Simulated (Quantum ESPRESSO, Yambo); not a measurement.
Related calculations, starting from GeH (chair-type functionalised monolayer).

The cell holds 4 atoms: 2 Ge and 2 H. Its edges and angles: a = 4.071 Å, b = 4.071 Å, c = 17.000 Å, α = 90.0°, β = 90.0°, γ = 120.0°. Vacuum lies along c.

```xyz
4
Lattice="4.0709 0.0000 0.0000 -2.0354 3.5255 0.0000 0.0000 0.0000 17.0000" Properties=species:S:1:pos:R:3
Ge    0.0000    2.3503    8.8674
Ge    2.0354    1.1752    8.1326
H     0.0000    2.3503   10.4186
H     2.0354    1.1752    6.5814
```

The structure was relaxed with PBE. The runs that relaxed it are not among those shown.

Bethe-Salpeter runs on one mesh (6×6×1) under biaxial strain per length, each on levels shifted by its own G0W0 run. Program: Yambo 5.3.0.

| run | strain (%) | binding (eV) | lowest exciton (eV) |
| --- | --- | --- | --- |
| -2 % | -2 | 0.915 | 1.711 |
| +0 % | 0 | 0.782 | 1.344 |
| +1 % | 1 | 0.692 | 1.163 |
| +2 % | 2 | 0.587 | 0.983 |

Fit the last column against the strain by a parabola and predict the withheld run, -1 % (strain = -1). How good is the prediction?

A parabola y = a + b x + c x² by least squares on 4 rows; the slopes between neighbouring rows, -0.1832, -0.1813 and -0.1802 eV per %, show how far the series bends.

lowest exciton: 1.345 −0.1820 x +0.00062 x² eV, with an r.m.s. residual of 0.000 eV. It predicts 1.527 eV; the run gave 1.529 eV, a miss of +0.002 eV, 0 % of the range of the series. The prediction is good.

At zero strain the line moves by −182 meV per % and the binding by −82, so the direct gap moves by their sum, −264. One mesh does not settle the size of the binding.

Limits: not at the basis limit; no spin-orbit coupling.

Measured cost of this study's runs, whether or not they are used above (PBE, GeH, 4 atoms, cutoff 116 Ry), on shared hosts:

| program | run | k-mesh | bands | hardware | runs | wall time |
| --- | --- | --- | --- | --- | --- | --- |
| Quantum ESPRESSO's pw.x | SCF | 9×9×1 | – | 8 MPI ranks of Arm Neoverse V1 | 5 | 43 to 44 s each |
| Quantum ESPRESSO's pw.x | states at fixed density | 6×6×1 | 92 | 8 MPI ranks of Arm Neoverse V1 | 5 | 29 to 34 s each |

Each time is that of one step. Some steps read the files of earlier runs, which need not all be listed here.

[Paths, hosts, dates, memory and timing lines, banners, echoed tables and standing remarks are left out of the program output.]

[Logs are printed without paths, hosts, clocks, repeated set-up lines and the standing remarks that a program may print on its own settings, such as how far it seeks lower states.]

[Runs of the session that timed out or met a known fault of the program may be left out.]

[Hosts, paths, dates, database ids (printed as entryN), source tags and the programs' standing remarks are cut or masked in the printed files.]

[This study's Quantum ESPRESSO runs used version 7.5.]
